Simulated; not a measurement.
## The 1T-HfS2 bilayer (AA) under a gate

How does the 1T-HfS2 bilayer (AA) take up charge from its gate?

Program: an electronic-structure code. Level of theory: plane-wave DFT, PBE-D3(BJ), built-in PAW (set soft_1); PAW set soft_1, in the first sound run; inputs show where later runs differ. Results are calculated unless marked as measured.

### Step 1. The structure

The cell holds 6 atoms: 4 S and 2 Hf. Cell: a = 3.640 Å, b = 3.640 Å, c = 49.824 Å, α = 90.0°, β = 90.0°, γ = 120.0°. Regions: layer 1: 1T-HfS2, 3 atoms (2 S and 1 Hf); layer 2: 1T-HfS2, 3 atoms (2 S and 1 Hf). Vacuum lies along c.

### Step 2. Relaxing the slab

The starting cell is a guess, so the in-plane lattice and the atoms are relaxed first, with the slab cut off from its images along the normal.

The input, input.yaml:

```yaml
crystal:
  lattice:
    - [3.64, 0.0, 0.0]
    - [-1.82, 3.1523324698, 0.0]
    - [0.0, 0.0, 49.824318383]
  atoms:
    - { symbol: S, position: [0.6666666667, 0.3333333333, 0.4054245127] }
    - { symbol: Hf, position: [0.0, 0.0, 0.437659366] }
    - { symbol: S, position: [0.3333333333, 0.6666666667, 0.4698942194] }
    - { symbol: S, position: [0.6666666667, 0.3333333333, 0.5301057806] }
    - { symbol: Hf, position: [0.0, 0.0, 0.562340634] }
    - { symbol: S, position: [0.3333333333, 0.6666666667, 0.5945754873] }
  periodic: [true, true, false]
kpoints:
  mp_grid: { grid: [12, 12, 1] }
hamiltonian:
  xc: pbe
  dispersion: d3bj
  pseudopotentials: { kind: paw, paw: { folder: soft_1 } }
scf:
  occupations: { method: fermi_dirac, width: 0.05 }
  convergence: { dr2_threshold: 1.0e-09 }
relax:
  f_tol: 0.004
  max_steps: 90
  cell: {}
output:
  write_potential: true
  write_density: true
  volumetric_format: npy
```

The run is started by

```bash
> dft run input.yaml --threads 4 --pin off --max-ram 16384MiB --backend cpu --events-out ev --progress --plain --runs-dir out
```

Numbers of over 12 decimals in the logs are rounded to 6 here.

The log of the run:

```text
Warning: relax.cell: scf.convergence.dr2_threshold = 1e-9 eV is looser than the 1.59022901987e-10 eV advised for a relaxation that steers and ends on the stress (1e-10 eV for each atom of the cell: 6, times the square of relax.cell.stress_2d_tol = 0.05 N/m over 19.4 Å (the atoms' height at the walk's start and 5 Å past either face), 2.574e-2 GPa, over a crystal's default 0.05). What an SCF threshold leaves in a stress goes as its square root, and in the free energy as the threshold itself, and one threshold admits the most on a small cell: [figures from the program's tests cut] Set scf.convergence.dr2_threshold to 1.59022901987e-10 eV or tighter. [rest of the remark cut]
Engine: dft, aarch64-unknown-linux-gnu
Pseudopotentials: kind: paw
Pseudopotential: S, paw, valence charge 6, recommended cutoff 420 eV (normal), soft_1/S.paw
Pseudopotential: Hf, paw, valence charge 26, recommended cutoff 420 eV (normal), soft_1/Hf.paw
Functional definition: PBE
  parameter kappa = 0.804
  parameter beta = 0.066725
  exchange = pbe_x(kappa = kappa, mu = beta*pi^2/3)
  correlation = pbe_c(beta = beta)
Crystal: 6 atoms, lattice volume = 571.709 Å³
Basis set: ecut = 420 eV, 11003 PW (Γ), exchange–correlation on 50×50×720 points (8 copies of the dense FFT grid, shifted against one another)
Bands: 46, of which v1, the nominal top of the filled ones, is band 38 counted from 1 (37 counted from 0)
Symmetry: 12 space group operations
Space group: P-3m1 (ITA 164), of the structure as read, at distance tolerance 8.3e-5 Å
k-points: 19 of 144
Non-local potential: S, projectors of the file, l = 0: 2, l = 1: 2, l = 2: 1
Non-local potential: Hf, projectors of the file, l = 0: 3, l = 1: 2, l = 2: 2, l = 3: 3
PAW form: soft (Blöchl's): semilocal exchange-correlation on the pseudo side does not see the compensation charge
PAW one-centre angular grid: S, 110 points (default); XC on 64 Gauss nodes
PAW one-centre angular grid: Hf, 590 points (default); XC on 64 Gauss nodes
Initial density: superposition of atomic densities (neutral atoms: chi_scale 0, normalization atom)
Initial wavefunctions: pseudopotential atomic-orbital guess
Functional: x = pbe(κ = 0.804, μ = 0.219515), c = pbe(β = 0.066725)
SCF iter   1: F=—  HF=-35065.062494 eV  |F-HF|=—  |Δ(HF+E_count)|=         —  Δρ=2.61e-2  dr2=7.42e0  ethr=3.10e-3  ⟨swp⟩=12.8  Hψ=5433  notcnv=0  defer=5
preconditioner: auto → Resta (q_TF=auto, 1.949 Å⁻¹)  ε∞=2.1  [insulator: Δε(μ)=1.854 eV  Ē_g=11.380 eV  σ=0.050 eV  W_gap=1.00  n_scr=30 (ndim 8)  ℏωp=12.0 eV  f_vac=0.738  D(μ)=0.00/eV (n_scr^D=0)  ε∞_Penn≈2.1  vacuum switching on, ρ_ref=9.4e-3 e/Å³]
SCF iter   2: F=—  HF=-35063.408192 eV  |F-HF|=—  |Δ(HF+E_count)|=    1.65e0  Δρ=1.18e-2  dr2=1.61e0  ethr=3.10e-3  ⟨swp⟩=4.2  Hψ=2248  notcnv=0  defer=44
SCF iter   3: F=—  HF=-35063.128920 eV  |F-HF|=—  |Δ(HF+E_count)|=   2.79e-1  Δρ=6.34e-3  dr2=2.39e-1  ethr=2.12e-3  ⟨swp⟩=4.2  Hψ=1925  notcnv=0  defer=44
SCF iter   4: F=—  HF=-35063.111372 eV  |F-HF|=—  |Δ(HF+E_count)|=   1.75e-2  Δρ=2.50e-3  dr2=2.50e-2  ethr=3.14e-4  ⟨swp⟩=3.5  Hψ=1793  notcnv=0  defer=44
SCF iter   5: F=—  HF=-35063.115614 eV  |F-HF|=—  |Δ(HF+E_count)|=   4.24e-3  Δρ=6.51e-4  dr2=9.82e-3  ethr=3.29e-5  ⟨swp⟩=3.3  Hψ=1905  notcnv=0  defer=44
SCF iter   6: F=—  HF=-35063.114979 eV  |F-HF|=—  |Δ(HF+E_count)|=   6.35e-4  Δρ=2.28e-4  dr2=1.02e-3  ethr=1.29e-5  ⟨swp⟩=2.8  Hψ=1357  notcnv=0  defer=44
SCF iter   7: F=—  HF=-35063.114966 eV  |F-HF|=—  |Δ(HF+E_count)|=   1.26e-5  Δρ=1.12e-4  dr2=7.03e-5  ethr=1.35e-6  ⟨swp⟩=3.4  Hψ=1808  notcnv=0  defer=44
SCF iter   8: F=—  HF=-35063.115021 eV  |F-HF|=—  |Δ(HF+E_count)|=   5.47e-5  Δρ=3.35e-5  dr2=3.92e-6  ethr=9.25e-8  ⟨swp⟩=2.9  Hψ=1946  notcnv=0  defer=44
SCF iter   9: F=—  HF=-35063.115072 eV  |F-HF|=—  |Δ(HF+E_count)|=   5.03e-5  Δρ=1.50e-5  dr2=7.51e-7  ethr=5.16e-9  ⟨swp⟩=3.2  Hψ=2027  notcnv=0  defer=44
SCF iter  10: F=—  HF=-35063.115073 eV  |F-HF|=—  |Δ(HF+E_count)|=   1.01e-6  Δρ=5.55e-6  dr2=1.76e-7  ethr=9.88e-10  ⟨swp⟩=2.7  Hψ=1812  notcnv=0  defer=44
SCF iter  11: F=—  HF=-35063.115073 eV  |F-HF|=—  |Δ(HF+E_count)|=   9.17e-9  Δρ=1.62e-6  dr2=1.26e-8  ethr=2.32e-10  ⟨swp⟩=2.8  Hψ=1848  notcnv=0  defer=44
SCF iter  12: F=-35063.115073 eV  HF=-35063.115073 eV  |F-HF|=4.22e-10  |Δ(HF+E_count)|=   3.70e-9  Δρ=3.73e-7  dr2=7.90e-10  ethr=1.32e-12  ⟨swp⟩=10.9  Hψ=9000  notcnv=0
SCF 1 converged in 12 iterations: F = -35063.115073 eV  dr2 = 7.90e-10
  greatest PAW one-centre occupation: 0.999 electrons in one spin orbital (limit 2), on the Hf atom at site 4 (counted from 0), in its partial waves of l = 0
relax step   1: F+E_penalty+E_count = -35063.11507250 eV  Δ(F+E_penalty+E_count) = +0.000e0 eV  max|allowed force component| = 1.751e0 eV/Å  Δτ_max = 0.0000 Å  P = -8.287 N/m  Ω = 571.709 Å³  fix = [c, alpha, beta]  reactions: c -0.000 N/m  (12 SCF iters, accepted)
Crystal: 6 atoms, lattice volume = 564.605 Å³
Basis set: ecut = 420 eV, 10895 PW (Γ), exchange–correlation on 50×50×720 points (8 copies of the dense FFT grid, shifted against one another)
Initial density: handed on by an earlier stage of this run
Initial wavefunctions: those handed on with the density
iter 1 solved again at ethr=7.27e-4 eV; its pass at ethr=3.10e-3 eV (dr2=5.52e-1 eV) is discarded
SCF iter   1: F=—  HF=-35063.799055 eV  |F-HF|=—  |Δ(HF+E_count)|=         —  Δρ=5.60e-3  dr2=6.74e-1  ethr=7.27e-4  ⟨swp⟩=2.3  Hψ=6083  notcnv=0
eigensolver tolerance schedule calibrated: the retry pair's looser diagonalisation under-reported the residual by θ = 0.18 (0.29/decade); ethr = c·dr2/N_el runs at the constant in force after the calibration composes with the one it found (an armed cap, an earlier calibration), c = 1.2e-2
preconditioner: auto → Resta (q_TF=auto, 1.953 Å⁻¹)  ε∞=2.1  [insulator: Δε(μ)=1.149 eV  Ē_g=11.753 eV  σ=0.050 eV  W_gap=1.00  n_scr=30 (ndim 8)  ℏωp=12.1 eV  f_vac=0.751  D(μ)=0.00/eV (n_scr^D=0)  ε∞_Penn≈2.1  vacuum switching on, ρ_ref=1.0e-2 e/Å³]
SCF iter   2: F=—  HF=-35063.667585 eV  |F-HF|=—  |Δ(HF+E_count)|=   1.31e-1  Δρ=2.73e-3  dr2=8.79e-2  ethr=1.08e-4  ⟨swp⟩=6.5  Hψ=3089  notcnv=0  defer=2
SCF iter   3: F=—  HF=-35063.646973 eV  |F-HF|=—  |Δ(HF+E_count)|=   2.06e-2  Δρ=1.11e-3  dr2=7.54e-3  ethr=1.41e-5  ⟨swp⟩=4.2  Hψ=2585  notcnv=0  defer=6
SCF iter   4: F=—  HF=-35063.645934 eV  |F-HF|=—  |Δ(HF+E_count)|=   1.04e-3  Δρ=4.43e-4  dr2=2.72e-3  ethr=1.21e-6  ⟨swp⟩=3.6  Hψ=2237  notcnv=0  defer=6
SCF iter   5: F=—  HF=-35063.645688 eV  |F-HF|=—  |Δ(HF+E_count)|=   2.47e-4  Δρ=2.10e-4  dr2=9.86e-4  ethr=4.36e-7  ⟨swp⟩=3.9  Hψ=1948  notcnv=0  defer=6
[...]
SCF iter   6: F=—  HF=-35063.716080 eV  |F-HF|=—  |Δ(HF+E_count)|=   8.52e-5  Δρ=9.09e-5  dr2=7.55e-5  ethr=1.08e-6  ⟨swp⟩=3.1  Hψ=1749  notcnv=0  defer=21
SCF iter   7: F=—  HF=-35063.716119 eV  |F-HF|=—  |Δ(HF+E_count)|=   3.89e-5  Δρ=2.82e-5  dr2=4.52e-6  ethr=9.93e-8  ⟨swp⟩=2.8  Hψ=1543  notcnv=0  defer=21
SCF iter   8: F=—  HF=-35063.716172 eV  |F-HF|=—  |Δ(HF+E_count)|=   5.34e-5  Δρ=1.68e-5  dr2=1.48e-6  ethr=5.95e-9  ⟨swp⟩=3.4  Hψ=2163  notcnv=0  defer=21
SCF iter   9: F=—  HF=-35063.716172 eV  |F-HF|=—  |Δ(HF+E_count)|=   7.96e-7  Δρ=7.86e-6  dr2=3.30e-7  ethr=1.95e-9  ⟨swp⟩=3.1  Hψ=2034  notcnv=0  defer=21
SCF iter  10: F=—  HF=-35063.716172 eV  |F-HF|=—  |Δ(HF+E_count)|=   1.13e-7  Δρ=1.25e-6  dr2=7.27e-9  ethr=4.34e-10  ⟨swp⟩=2.7  Hψ=1696  notcnv=0  defer=21
SCF iter  11: F=-35063.716172 eV  HF=-35063.716172 eV  |F-HF|=1.60e-10  |Δ(HF+E_count)|=   2.79e-9  Δρ=1.63e-7  dr2=2.62e-10  ethr=1.32e-12  ⟨swp⟩=11.4  Hψ=9073  notcnv=0
SCF 3 converged in 11 iterations: F = -35063.716172 eV  dr2 = 2.62e-10
relax step   3: F+E_penalty+E_count = -35063.71617151 eV  Δ(F+E_penalty+E_count) = -7.047e-2 eV  max|allowed force component| = 5.969e-2 eV/Å  Δτ_max = 0.1917 Å  P = -0.585 N/m  Ω = 564.588 Å³  energy of the carried Pulay correction = +2.658e-4 eV  fix = [c, alpha, beta]  reactions: c -0.000 N/m  (11 SCF iters, accepted)
[...]
relax step   4: F+E_penalty+E_count = -35063.70884174 eV  Δ(F+E_penalty+E_count) = +7.330e-3 eV  max|allowed force component| = 9.833e-2 eV/Å  Δτ_max = 0.1568 Å  P = +0.082 N/m  Ω = 562.527 Å³  energy of the carried Pulay correction = +3.433e-4 eV  fix = [c, alpha, beta]  (12 SCF iters, rejected (line search))
[...]
relax step   5: F+E_penalty+E_count = -35063.72005056 eV  Δ(F+E_penalty+E_count) = -3.879e-3 eV  max|allowed force component| = 1.398e-2 eV/Å  Δτ_max = 0.0471 Å  P = -0.011 N/m  Ω = 563.062 Å³  energy of the carried Pulay correction = +3.232e-4 eV  fix = [c, alpha, beta]  reactions: c -0.000 N/m  (13 SCF iters, accepted)
[...]
relax step   6: F+E_penalty+E_count = -35063.72033145 eV  Δ(F+E_penalty+E_count) = -2.809e-4 eV  max|allowed force component| = 1.410e-3 eV/Å  Δτ_max = 0.0138 Å  P = -0.007 N/m  Ω = 562.875 Å³  energy of the carried Pulay correction = +3.302e-4 eV  fix = [c, alpha, beta]  reactions: c -0.000 N/m  (9 SCF iters, accepted)
Initial wavefunctions: pseudopotential atomic-orbital guess (no wavefunctions were taken with the density)
iter 1 solved again at ethr=5.75e-7 eV; its pass at ethr=3.10e-3 eV (dr2=4.37e-4 eV) is discarded
SCF iter   1: F=—  HF=-35063.719910 eV  |F-HF|=—  |Δ(HF+E_count)|=         —  Δρ=7.97e-6  dr2=1.92e-7  ethr=5.75e-7  ⟨swp⟩=5.6  Hψ=9726  notcnv=0
eigensolver tolerance schedule: the retry pair's looser diagonalisation over-reported the residual by 2277.56 of it (diagonalisation noise at 0.73 of the residual, at the tolerance the schedule requests for it); recorded, not acted on — ethr = c·dr2/N_el stays at c = 1.0e-1
SCF iter   2: F=—  HF=-35063.719940 eV  |F-HF|=—  |Δ(HF+E_count)|=   2.99e-5  Δρ=5.59e-6  dr2=1.81e-7  ethr=2.52e-10  ⟨swp⟩=5.9  Hψ=3596  notcnv=0
SCF iter   3: F=—  HF=-35063.719940 eV  |F-HF|=—  |Δ(HF+E_count)|=   2.55e-8  Δρ=2.70e-6  dr2=1.48e-8  ethr=2.38e-10  ⟨swp⟩=2.7  Hψ=1661  notcnv=0
SCF iter   4: F=—  HF=-35063.719940 eV  |F-HF|=—  |Δ(HF+E_count)|=   1.44e-8  Δρ=6.41e-7  dr2=2.32e-9  ethr=1.95e-11  ⟨swp⟩=3.2  Hψ=1921  notcnv=0
SCF iter   5: F=-35063.719940 eV  HF=-35063.719940 eV  |F-HF|=8.37e-10  |Δ(HF+E_count)|=  4.58e-10  Δρ=2.95e-7  dr2=7.45e-10  ethr=1.32e-12  ⟨swp⟩=19.6  Hψ=8881  notcnv=0
SCF 7 converged in 5 iterations: F = -35063.719940 eV  dr2 = 7.45e-10
relax step   7: F+E_penalty+E_count = -35063.71993966 eV  Δ(F+E_penalty+E_count) = +3.918e-4 eV  max|allowed force component| = 1.422e-3 eV/Å  Δτ_max = 0.0000 Å  P = -0.001 N/m  Ω = 562.875 Å³  fix = [c, alpha, beta]  reactions: c -0.000 N/m  stress off target by 9.37e-4 N/m on what of the cell is left free  SCF on the basis re-selected at this cell (its energy is not comparable with the rows above)  (5 SCF iters)
basis re-selected at this cell: Δ(F+E_penalty+E_count) = +3.918e-4 eV, ΔP = +0.006 N/m vs the last step (what re-selecting the basis moved, of the pressure what is left beyond the Pulay correction that the steps carried, after the strain that the cell walked since its last selection, with what the two solves' SCF thresholds leave and, on support functions, any second-order correction that the steps lacked; it is no m [...]
WARN: The output density's exchange-correlation potential varies sharply where the density is thin. Do not read a vacuum level from v_tot or v_xc, or from such a field of the output density. On a cell that repeats whose density bears no net charge and no dipole along the vacuum's axis use v_es (v_loc + v_h of the components); under efield.dipole_correction with no amplitude use v_es + v_field, which holds any externa [...]
SCF converged after 5 iterations
Free energy (F): -35063.719940 eV
Harris-Foulkes:  -35063.719940 eV  (|F-HF|=8.37e-10)
Internal energy: -35063.719939 eV  (E = F + TS)
E sigma→0 (E₀):  -35063.719939 eV
Entropy (-TS):   -0.000001 eV (-0.000 meV/atom)
Fermi energy:    -5.774078 eV
--- Per-component energies (eV) ---
  E_band       = -1579.984004
  E_kinetic    = 1232.989532
  E_local      = -431999.872015  (includes V_loc(G=0)·N_el)
  E_nonlocal   = 260.145286
  E_hartree    = 214962.026157
  E_xc         = -888.047808
  E_vxc        = -839.444964  (∫ρ·V_xc dr)
  E_paw        = -17829.705501  (= ΣΔE_a)
  E_vpaw       = -157.861974  (= ΣTr[D̂ρ^β])
  E_aug_tail   = 0.000164  (compensation charges beyond the density's cutoff)
  E_ewald      = 199200.431109
  E_disp       = -1.686862  (pairwise vdW)
  E_smearing   = -0.000001  (= −TS)
  E_closure    = 0.000000  (closes the sum)
  Σ components = -35063.719940   (vs F -35063.719940, Δ=0.00e0)
--- Forces (eV/Å), atoms counted from 1 ---
  atom   1  S      0.00000000     0.00000000     0.00114451
  atom   2  Hf     0.00000000    -0.00000000     0.00142155
  atom   3  S     -0.00000000    -0.00000000     0.00026344
  atom   4  S     -0.00000000     0.00000000    -0.00026344
  atom   5  Hf     0.00000000     0.00000000    -0.00142155
  atom   6  S      0.00000000    -0.00000000    -0.00114451
  max |Σ_I F_I| component: 1.85e-17 eV/Å
--- 2D stress c σ (N/m, compression-positive) ---
       -0.000937      -0.000000       0.000000
       -0.000000      -0.000937       0.000000
        0.000000       0.000000      -0.000000
  P = ½ c Tr σ = -0.0009 N/m
--- Band table (eV; the first three rows and the last of 19) ---
  k-point 0: bands = [... 34 lower, -6.3989, -6.3989, -6.3144, -6.3144, -4.2983, -4.2983, -4.2714, -4.2714, ... 4 higher]
  k-point 1: bands = [... 34 lower, -6.8302, -6.6094, -6.5914, -6.5103, -4.2788, -4.2460, -4.0439, -4.0160, ... 4 higher]
  k-point 2: bands = [... 34 lower, -7.0881, -7.0018, -6.8876, -6.5595, -4.4423, -4.4215, -3.5120, -3.5014, ... 4 higher]
  k-point 18: bands = [... 34 lower, -8.3512, -8.1601, -8.1601, -8.0284, -3.5673, -3.4599, -2.8458, -2.8458, ... 4 higher]
  the weakly bound empty levels are not read free of the cell's end (no_gap_told)
--- Relaxed structure (6 steps of the walk, 5 accepted, 1 SCFs on fresh bases) ---
  F+E_penalty+E_count = -35063.71993966 eV   max|allowed force component| = 1.422e-3 eV/Å   (the final SCF, on the basis selected at the relaxed cell)
  cell:  # Å, volume = 562.8753 Å³
    - [3.611770, 0, 0]
    - [-1.805885, 3.127885, 0]
    - [0, 0, 49.824318383]
  atoms:
    - { symbol: S, position: [0.666667, 0.333333, 0.412595] }
    - { symbol: Hf, position: [-4.256444328956459e-18, 0, 0.441861] }
    - { symbol: S, position: [0.333333, 0.666667, 0.471064] }
    - { symbol: S, position: [0.666667, 0.333333, 0.528936] }
    - { symbol: Hf, position: [4.25644432895646e-18, 0, 0.558139] }
    - { symbol: S, position: [0.333333, 0.666667, 0.587405] }
```

Elapsed: 76 s, on 4 threads of Arm Neoverse V1, shared host; peak memory 1.2 GiB.

Relaxation path:

```
step  energy less that of the first step (eV)  largest force component (eV/Å)  volume (Å³)
   1                                   0.0000                          1.7515       571.71
   2                                  -0.5306                          0.5727       564.61
   3                                  -0.6011                          0.0597       564.59
   4                                  -0.5938                          0.0983       562.53
   5                                  -0.6050                          0.0140       563.06
   6                                  -0.6053                          0.0014       562.88
  7*                                  -0.6049                          0.0014       562.88
```

Relaxation steps marked * repeat the geometry before them on a plane-wave basis chosen anew for their cell, so energy and pressure can jump there. Relaxation step 4 was tried and not accepted.

The run keeps the 12 symmetry operations that it works with, so distortions that break them were not tested.

```
cell as run  before  after  change
      a (Å)   3.640  3.612  -0.8 %
      b (Å)   3.640  3.612  -0.8 %
```

The atoms that moved most (Å, along periodic axes as changes of fractional coordinates times the final cell, across vacuum about the mean position):

```
atom     dx     dy      dz  length
  S6  0.000  0.000  -0.357   0.357
  S1  0.000  0.000   0.357   0.357
 Hf2  0.000  0.000   0.209   0.209
 Hf5  0.000  0.000  -0.209   0.209
  S4  0.000  0.000  -0.058   0.058
  S3  0.000  0.000   0.058   0.058
```

The relaxed structure:

```xyz
6
Lattice="3.6118 0.0000 0.0000 -1.8059 3.1279 0.0000 0.0000 0.0000 49.8243" Properties=species:S:1:pos:R:3
S     1.8059    1.0426   20.5573
Hf    0.0000    0.0000   22.0154
S     0.0000    2.0853   23.4704
S     1.8059    1.0426   26.3539
Hf    0.0000    0.0000   27.8089
S     0.0000    2.0853   29.2670
```

The lattice constant a goes from 3.640 to 3.612 Å.

(Continued in part 2 of 4.)

[Logs are printed without paths, hosts, clocks, repeated set-up lines and the standing remarks that a program may print on its own settings, such as how far it seeks lower states.]

[Hosts, paths, dates, database ids (printed as entryN), source tags and the programs' standing remarks are cut or masked in the printed files.]

[Maps of the electrostatic potential energy from the program leave out the sawtooth potential of an applied field or a dipole correction, so their vacuum need not be flat; planar profiles and work functions include it.]
